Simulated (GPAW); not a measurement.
# STM contrast on 1T-CdBr2 monolayer

Wanted: filled- and empty-state images of 1T-CdBr2 monolayer, with its work function.

Calculated with GPAW 26.7.0; GPAW, PAW setups; layer in a repeated cell with vacuum, relaxation of atoms and in-plane cell, in the first sound run; inputs show where later runs differ.

**1. Set-up**

The cell holds 3 atoms: 2 Br and 1 Cd. Cell: a = 4.070 Å, b = 4.070 Å, c = 18.169 Å, α = 90.0°, β = 90.0°, γ = 120.0°. Vacuum lies along c.

**2. Relaxing the atoms**

The atoms are relaxed first, since the surface dipole, and with it the work function, follows the positions of the outer layers.

File run.py:

```python
import json
import numpy as np
from ase import Atoms
from ase.filters import FrechetCellFilter
from ase.optimize import BFGS
from gpaw import GPAW, PW

slab = Atoms(
    ['Br', 'Cd', 'Br'],
    positions=[
        [2.03500, 1.17491, 8.00000],
        [0.00000, 0.00000, 9.08449],
        [-0.00000, 2.34982, 10.16897]],
    cell=[[4.07, 0.0, 0.0], [-2.035, 3.52472, 0.0], [0.0, 0.0, 18.169]],
    pbc=[True, True, True])

slab.calc = GPAW(mode=PW(600), xc='PBE', kpts={'size': (9, 9, 1), 'gamma': True},
                 occupations={'name': 'fermi-dirac', 'width': 0.05}, nbands='160%',
                 convergence={'density': 1e-05}, maxiter=200,
                 symmetry={'tolerance': 1e-3}, txt='slab.txt')
result = {}
# The in-plane cell is free; stress needs a cell that repeats along all three vectors
path = []
opt = BFGS(FrechetCellFilter(slab, mask=[1, 1, 0, 0, 0, 1]), maxstep=0.2)
opt.attach(lambda: path.append((slab.get_potential_energy(), slab.positions.tolist(), slab.get_forces().tolist())))
result['relaxed'] = bool(opt.run(fmax=0.02, steps=45))
result['path'] = path
result['cell'] = slab.cell.tolist()
print('in-plane lattice', slab.cell.cellpar().round(4)[[0, 1, 5]])
energy = slab.get_potential_energy()
fermi = slab.calc.get_fermi_level()
v = slab.calc.get_electrostatic_potential().mean((0, 1)) - fermi
n = slab.calc.get_pseudo_density().mean((0, 1))
L = slab.cell[2, 2]
z = np.arange(len(v)) * L / len(v)
low, high = slab.positions[:, 2].min(), slab.positions[:, 2].max()
below, above = np.interp([low - 5.8, high + 5.8], z, v)
slopes = [np.interp(x, z, np.gradient(v, z)) for x in (low - 5.8, high + 5.8)]
eps = np.array([[slab.calc.get_eigenvalues(k, s) for k in range(len(slab.calc.get_ibz_k_points()))]
                for s in range(slab.calc.get_number_of_spins())]) - fermi
top, bottom = eps[eps < 0].max(), eps[eps > 0].min()
dipole = slab.get_dipole_moment()[2]
print(f'energy {energy:.4f} eV, Fermi level {fermi:.4f} eV, dipole {dipole:.5f} e A')
print(f'potential 5.8 A off the faces, from the Fermi level: lower {below:.4f} eV, upper {above:.4f} eV')
print(f'slope of the potential there: lower {slopes[0]:.5f}, upper {slopes[1]:.5f} eV/A')
print(f'nearest levels on the mesh: {top:.4f} and {bottom:.4f} eV')
print('magnetic moment', round(slab.get_magnetic_moment(), 3))
result.update(energy=energy, fermi=fermi, dipole=dipole, below=below, above=above, slopes=slopes, edges=[top, bottom],
              z=z.tolist(), v=v.tolist(), n=n.tolist(), positions=slab.positions.tolist(),
              forces=slab.get_forces(apply_constraint=False).tolist(), moments=slab.get_magnetic_moments().tolist())
json.dump(result, open('result.json', 'w'))
```

On the command line:

```bash
> OMP_NUM_THREADS=1 OPENBLAS_NUM_THREADS=1 python run.py
```

The program printed:

```text
Step          Energy          fmax
BFGS:    0       -5.384278        3.293474
BFGS:    1       -5.872694        2.519465
BFGS:    2       -6.558344        0.941300
BFGS:    3       -6.637455        0.510284
BFGS:    4       -6.657354        0.426708
BFGS:    5       -6.672358        0.517738
BFGS:    6       -6.706280        0.601978
BFGS:    7       -6.751348        0.563444
BFGS:    8       -6.793791        0.352667
BFGS:    9       -6.816014        0.114471
BFGS:   10       -6.818617        0.007007
in-plane lattice [  4.0564   4.0564 120.    ]
energy -6.8186 eV, Fermi level -3.2252 eV, dipole -0.00035 e A
potential 5.8 A off the faces, from the Fermi level: lower 6.1699 eV, upper 6.1706 eV
slope of the potential there: lower -0.00020, upper -0.00023 eV/A
nearest levels on the mesh: -1.1187 and 2.1170 eV
magnetic moment 0.0
```

Elapsed: 4.2 min, on 1 thread of INTEL XEON PLATINUM 8581C at 2.10GHz (Emerald Rapids), shared host; peak memory 0.39 GiB.

Numbers from this step:

| Item | Value |
| --- | --- |
| dipole along the normal | -3.52e-4 e·Å |
| levels nearest the Fermi level on the mesh | -1.119, 2.117 eV from the Fermi level |

Electrostatic potential energy of an electron (without an applied field's), less the Fermi level, planar mean against z:

```
z (Å)  electrostatic potential energy of an electron (without an applied field's), less the Fermi level, planar mean (eV)
  0.0                                                                                                                6.17
  0.5                                                                                                                6.17
  1.0                                                                                                                6.17
  1.5                                                                                                                6.17
  2.0                                                                                                                6.17
  2.5                                                                                                                6.17
  3.0                                                                                                                6.17
  3.5                                                                                                                6.17
  4.0                                                                                                                6.17
  4.5                                                                                                                6.17
  5.0                                                                                                                6.16
  5.5                                                                                                                6.10
  6.0                                                                                                                5.84
  6.5                                                                                                                4.57
  7.0                                                                                                              -0.959
  7.5                                                                                                               -9.32
  8.0                                                                                                               -3.63
  8.5                                                                                                               -2.77
  9.0                                                                                                               -9.39
  9.5                                                                                                               -5.02
 10.0                                                                                                               -1.95
 10.5                                                                                                               -8.61
 11.0                                                                                                               -4.41
 11.5                                                                                                                3.45
 12.0                                                                                                                5.61
 12.5                                                                                                                6.06
 13.0                                                                                                                6.15
 13.5                                                                                                                6.17
 14.0                                                                                                                6.17
 14.5                                                                                                                6.17
 15.0                                                                                                                6.17
 15.5                                                                                                                6.17
 16.0                                                                                                                6.17
 16.5                                                                                                                6.17
 17.0                                                                                                                6.17
 17.5                                                                                                                6.17
 18.0                                                                                                                6.17
```

The pseudo valence density, planar mean by z:

```
z (Å)  pseudo valence density, planar mean (e/Å³)
  4.0                                      3.3e-5
  4.5                                      1.6e-4
  5.0                                      7.7e-4
  5.5                                     0.00377
  6.0                                      0.0188
  6.5                                      0.0886
  7.0                                       0.252
  7.5                                       0.276
  8.0                                       0.323
  8.5                                       0.351
  9.0                                       0.818
  9.5                                       0.461
 10.0                                       0.313
 10.5                                       0.293
 11.0                                       0.280
 11.5                                       0.139
 12.0                                      0.0323
 12.5                                     0.00648
 13.0                                     0.00131
 13.5                                      2.7e-4
 14.0                                      5.6e-5
```

The relaxation lowered the energy of the cell by 1.43 eV (energies extrapolated to zero smearing; the optimiser's log prints free energies). The largest force left on a free atom is 0.0054 eV/Å.

(Part 1 of 2 ends here.)

[Logs are printed without paths, hosts, clocks, repeated set-up lines and the standing remarks that a program may print on its own settings, such as how far it seeks lower states.]

[Hosts, paths, dates, database ids (printed as entryN), source tags and the programs' standing remarks are cut or masked in the printed files.]
